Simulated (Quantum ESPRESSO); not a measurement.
## CrO2: parallel and opposed starts

Does CrO2 prefer parallel or opposed moments, or none?

Main program and level: Quantum ESPRESSO 7.5; PBE with U = 3.5 eV on Cr d (ortho-atomic projectors); plane waves with GBRV 1.5 PBE potentials, no spin-orbit coupling.

### 1. The starting structure

It takes space group P4_2/mnm (No. 136, tetragonal). The conventional cell has a = 4.421 Å, b = 4.421 Å, c = 2.917 Å, α = 90.00°, β = 90.00°, γ = 90.00°. Nearest to Cr lie 6 O at 1.88 to 1.92 Å. Nearest to O lie 3 Cr at 1.88 to 1.92 Å. Farther neighbours and most contacts between anions are not listed.

The cell comes from the Crystallography Open Database.

### 2. Start 1: ferro ++

The signs are those of the starting moments on the seeded atoms, the atoms that are given a moment.

File pw.in:

```
&CONTROL
  calculation = 'scf'
  prefix = 'pwscf'
  outdir = './tmp'
  pseudo_dir = './pseudo'
  disk_io = 'nowf'
/
&SYSTEM
  ibrav = 0
  celldm(1) = 8
  nat = 6
  ntyp = 2
  ecutwfc = 40
  ecutrho = 280
  nbnd = 39
  occupations = 'smearing'
  smearing = 'fd'
  degauss = 0.00367493
  nspin = 2
  starting_magnetization(1) = 0.2143
  starting_magnetization(2) = 0
/
&ELECTRONS
  conv_thr = 1.2d-08
  electron_maxstep = 150
  mixing_beta = 0.3
/
ATOMIC_SPECIES
Cr     51.9961 cr_pbe_v1.5.uspp.F.UPF
O      15.9990 o_pbe_v1.2.uspp.F.UPF
CELL_PARAMETERS alat
   1.0443098996213    0.0000000000000    0.0000000000000
   0.0000000000000    1.0443098996213    0.0000000000000
   0.0000000000000    0.0000000000000    0.6890413881917
ATOMIC_POSITIONS crystal
Cr      0.0000000000    0.0000000000    0.0000000000
Cr      0.5000000000    0.5000000000    0.5000000000
O       0.3010000000    0.3010000000    0.0000000000
O       0.1990000000    0.8010000000    0.5000000000
O       0.6990000000    0.6990000000    0.0000000000
O       0.8010000000    0.1990000000    0.5000000000
K_POINTS automatic
8 8 8 0 0 0
HUBBARD {ortho-atomic}
U Cr-3d 3.5000
```

Command:

```bash
> OMP_NUM_THREADS=1 mpirun -n 4 pw.x -nk 4 -in pw.in > pw.out
```

Output:

```text
Program PWSCF v.7.5 starts

     Message from routine setup:
     using ibrav=0 with symmetry is DISCOURAGED, use correct ibrav instead

     K-points division:     npool     =       4
     Subspace diagonalization in iterative solution of the eigenvalue problem:

     G-vector sticks info
     --------------------
     sticks:   dense  smooth     PW     G-vecs:    dense   smooth      PW
     Sum        1565     885    285                30497    13155    2353

     Using Slab Decomposition

     bravais-lattice index     =            0
     lattice parameter (alat)  =       8.0000  a.u.
     unit-cell volume          =     384.7460 (a.u.)^3
     number of atoms/cell      =            6
     number of atomic types    =            2
     number of electrons       =        52.00
     number of Kohn-Sham states=           39
     kinetic-energy cutoff     =      40.0000  Ry
     charge density cutoff     =     280.0000  Ry
     scf convergence threshold =      1.2E-08
     mixing beta               =       0.3000
     number of iterations used =            8  plain     mixing
     Exchange-correlation= SLA  PW   PBE  PBE
                           (   1   4   3   4   0   0   0)
     Hubbard projectors: ortho-atomic
     Hubbard parameters of DFT+U (Dudarev formulation) in eV:
     U(Cr-3d) =  3.5000

     Internal variables: lda_plus_u =T, lda_plus_u_kind = 0

     Internal variables: orbital_resolved =F, hub_pot_fix =F, apply_U = F

     celldm(1)=   8.000000  celldm(2)=   0.000000  celldm(3)=   0.000000
     celldm(4)=   0.000000  celldm(5)=   0.000000  celldm(6)=   0.000000

     crystal axes: (cart. coord. in units of alat)
               a(1) = (   1.044310   0.000000   0.000000 )
               a(2) = (   0.000000   1.044310   0.000000 )
               a(3) = (   0.000000   0.000000   0.689041 )

     reciprocal axes: (cart. coord. in units 2 pi/alat)
               b(1) = (  0.957570  0.000000  0.000000 )
               b(2) = (  0.000000  0.957570  0.000000 )
               b(3) = (  0.000000  0.000000  1.451292 )

     PseudoPot. # 1 for Cr read from file:
     cr_pbe_v1.5.uspp.F.UPF
     Pseudo is Ultrasoft + core correction, Zval = 14.0
     Generated by new atomic code, or converted to UPF format
     Using radial grid of  857 points,  6 beta functions with:
                l(1) =   0
                l(2) =   0
                l(3) =   1
                l(4) =   1
                l(5) =   2
                l(6) =   2
     Q(r) pseudized with  8 coefficients,  rinner =    0.950   0.950   0.950
                                                       0.950   0.950

     PseudoPot. # 2 for O  read from file:
     o_pbe_v1.2.uspp.F.UPF
     Pseudo is Ultrasoft + core correction, Zval =  6.0
     Generated by new atomic code, or converted to UPF format
     Using radial grid of  737 points,  5 beta functions with:
                l(1) =   0
                l(2) =   0
                l(3) =   1
                l(4) =   1
                l(5) =   2
     Q(r) pseudized with  8 coefficients,  rinner =    0.900   0.900   0.900
                                                       0.900   0.900

     atomic species   valence    mass     pseudopotential
     Cr               14.00    51.99610     Cr( 1.00)
     O                 6.00    15.99900     O ( 1.00)

     Starting magnetic structure
     atomic species   magnetization
     Cr              0.214
     O               0.000

     16 Sym. Ops., with inversion, found ( 8 have fractional translation)

   Cartesian axes

     site n.     atom                  positions (alat units)
         1        Cr     tau(   1) = (   0.0000000   0.0000000   0.0000000  )
         2        Cr     tau(   2) = (   0.5221549   0.5221549   0.3445207  )
         3        O      tau(   3) = (   0.3143373   0.3143373   0.0000000  )
         4        O      tau(   4) = (   0.2078177   0.8364922   0.3445207  )
         5        O      tau(   5) = (   0.7299726   0.7299726   0.0000000  )
         6        O      tau(   6) = (   0.8364922   0.2078177   0.3445207  )

     number of k points=    75  Fermi-Dirac smearing, width (Ry)=  0.0037
                       cart. coord. in units 2pi/alat
        k(    1) = (   0.0000000   0.0000000   0.0000000), wk =   0.0019531
        k(    2) = (   0.0000000   0.0000000   0.1814115), wk =   0.0039062
        k(    3) = (   0.0000000   0.0000000   0.3628229), wk =   0.0039062
        k(    4) = (   0.0000000   0.0000000   0.5442344), wk =   0.0039062
        k(    5) = (   0.0000000   0.0000000  -0.7256458), wk =   0.0019531
        [... 70 further k-points ...]

     Dense  grid:    30497 G-vectors     FFT dimensions: (  48,  48,  30)

     Smooth grid:    13155 G-vectors     FFT dimensions: (  36,  36,  24)

     Check: negative core charge=   -0.000008
     Generating pointlists ...
     new r_m :   0.1834 (alat units)  1.4670 (a.u.) for type    1
     new r_m :   0.1834 (alat units)  1.4670 (a.u.) for type    2

     Initial potential from superposition of free atoms

     starting charge      50.0000, renormalised to      52.0000

     negative rho (up, down):  2.247E-03 1.448E-03

     STARTING HUBBARD OCCUPATIONS:

     =================== HUBBARD OCCUPATIONS ===================
     ------------------------ ATOM    1 ------------------------
     Tr[ns(  1)] (up, down, total) =   3.40000  0.00000  3.40000
     Atomic magnetic moment for atom   1 =   3.40000
     [... lines left out ...]
     ------------------------ ATOM    2 ------------------------
     Tr[ns(  2)] (up, down, total) =   3.40000  0.00000  3.40000
     Atomic magnetic moment for atom   2 =   3.40000
     [... lines left out ...]
     Number of occupied Hubbard levels =    6.8000

     Atomic wfc used for Hubbard projectors are orthogonalized

     Starting wfcs are   36 randomized atomic wfcs +    3 random wfcs

     Self-consistent Calculation

     iteration #  1     ecut=    40.00 Ry     beta= 0.30
     Davidson diagonalization with overlap
     ethr =  1.00E-02,  avg # of iterations =  6.0

     =================== HUBBARD OCCUPATIONS ===================
     ------------------------ ATOM    1 ------------------------
     Tr[ns(  1)] (up, down, total) =   2.53038  0.38211  2.91249
     Atomic magnetic moment for atom   1 =   2.14827
     [... lines left out ...]
     ------------------------ ATOM    2 ------------------------
     Tr[ns(  2)] (up, down, total) =   2.53038  0.38211  2.91249
     Atomic magnetic moment for atom   2 =   2.14827
     [... lines left out ...]
     Number of occupied Hubbard levels =    5.8250

     negative rho (up, down):  1.997E-03 2.344E-03

     total energy              =    -479.21277187 Ry
     estimated scf accuracy    <       3.53776702 Ry

     total magnetization       =     4.00 Bohr mag/cell
     absolute magnetization    =     4.60 Bohr mag/cell

     iteration #  2     ecut=    40.00 Ry     beta= 0.30
     Davidson diagonalization with overlap
     ethr =  6.80E-03,  avg # of iterations =  1.6

     negative rho (up, down):  1.410E-03 2.661E-03

     total energy              =    -479.88168468 Ry
     estimated scf accuracy    <       0.75809582 Ry

     total magnetization       =     4.12 Bohr mag/cell
     absolute magnetization    =     6.02 Bohr mag/cell

     iteration #  3     ecut=    40.00 Ry     beta= 0.30
     Davidson diagonalization with overlap
     ethr =  1.46E-03,  avg # of iterations =  1.0

     negative rho (up, down):  5.579E-04 4.236E-03

     total energy              =    -480.00023497 Ry
     estimated scf accuracy    <       0.12395850 Ry

     total magnetization       =     4.00 Bohr mag/cell
     absolute magnetization    =     5.45 Bohr mag/cell

     [... further iterations left out ...]

     iteration # 11     ecut=    40.00 Ry     beta= 0.30
     Davidson diagonalization with overlap
     ethr =  7.09E-09,  avg # of iterations =  1.1

     negative rho (up, down):  0.000E+00 6.847E-03

     total energy              =    -480.04736294 Ry
     estimated scf accuracy    <       0.00000077 Ry

     total magnetization       =     4.00 Bohr mag/cell
     absolute magnetization    =     5.96 Bohr mag/cell

     iteration # 12     ecut=    40.00 Ry     beta= 0.30
     Davidson diagonalization with overlap
     ethr =  1.47E-09,  avg # of iterations =  1.6

     negative rho (up, down):  0.000E+00 6.853E-03

     total energy              =    -480.04736333 Ry
     estimated scf accuracy    <       0.00000013 Ry

     total magnetization       =     4.00 Bohr mag/cell
     absolute magnetization    =     5.96 Bohr mag/cell

     iteration # 13     ecut=    40.00 Ry     beta= 0.30
     Davidson diagonalization with overlap
     ethr =  2.41E-10,  avg # of iterations =  1.5

     negative rho (up, down):  0.000E+00 6.852E-03

     total energy              =    -480.04736362 Ry
     estimated scf accuracy    <       0.00000001 Ry

     total magnetization       =     4.00 Bohr mag/cell
     absolute magnetization    =     5.96 Bohr mag/cell

     iteration # 14     ecut=    40.00 Ry     beta= 0.30
     Davidson diagonalization with overlap
     ethr =  2.43E-11,  avg # of iterations =  2.0

     negative rho (up, down):  0.000E+00 6.852E-03

     Magnetic moment per site  (integrated on atomic sphere of radius R)
     atom   1 (R=0.183)  charge= 10.5307  magn=  1.9983
     atom   2 (R=0.183)  charge= 10.5307  magn=  1.9983
     atom   3 (R=0.183)  charge=  5.2377  magn= -0.2177
     atom   4 (R=0.183)  charge=  5.2377  magn= -0.2177
     atom   5 (R=0.183)  charge=  5.2377  magn= -0.2177
     atom   6 (R=0.183)  charge=  5.2377  magn= -0.2177

     End of self-consistent calculation

     =================== HUBBARD OCCUPATIONS ===================
     ------------------------ ATOM    1 ------------------------
     Tr[ns(  1)] (up, down, total) =   3.27388  0.76464  4.03852
     Atomic magnetic moment for atom   1 =   2.50924
     [... lines left out ...]
     ------------------------ ATOM    2 ------------------------
     Tr[ns(  2)] (up, down, total) =   3.27388  0.76464  4.03852
     Atomic magnetic moment for atom   2 =   2.50924
     [... lines left out ...]
     Number of occupied Hubbard levels =    8.0770

     Number of k-points >= 100: set verbosity='high' to print the bands.

     the Fermi energy is    10.3828 ev

!    total energy              =    -480.04736373 Ry
     estimated scf accuracy    <          4.4E-09 Ry
     smearing contrib. (-TS)   =      -0.00056140 Ry
     internal energy E=F+TS    =    -480.04680233 Ry

     The total energy is F=E-TS. E is the sum of the following terms:
     one-electron contribution =    -202.52272365 Ry
     hartree contribution      =     127.85066948 Ry
     xc contribution           =     -74.10565683 Ry
     ewald contribution        =    -331.63635336 Ry
     Hubbard energy            =       0.36726203 Ry

     total magnetization       =     4.00 Bohr mag/cell
     absolute magnetization    =     5.96 Bohr mag/cell

     convergence has been achieved in  14 iterations

=------------------------------------------------------------------------------=
   JOB DONE.
=------------------------------------------------------------------------------=
```

It took 28 s on 4 MPI ranks of Intel Xeon 6975P-C (Granite Rapids), shared host; peak memory 0.57 GiB; 1.9 min of CPU time.

Spin moment in the atom's sphere by atom:

```
atom  spin moment in the atom's sphere (μB)
 Cr1                                   2.00
 Cr2                                   2.00
  O3                                  -0.22
  O4                                  -0.22
  O5                                  -0.22
  O6                                  -0.22
```

Numbers from this step:

```yaml
smearing_term_ts: 0.007638 eV
magnetization: 4 μB
absolute_magnetization: 5.96 μB
final_state: ferromagnetic
```

(Continued in part 2 of 3.)

[Logs and program files are shortened in this print: banners, set-up blocks, solver, clock and traceback lines can be left out without a mark of their own.]

[Logs are printed without paths, hosts, clocks, repeated set-up lines and the standing remarks that a program may print on its own settings, such as how far it seeks lower states.]

[Hosts, paths, dates, database ids (printed as entryN), source tags and the programs' standing remarks are cut or masked in the printed files.]

[Where a cell is said to come from a database of computed structures, the database is the Materials Project.]
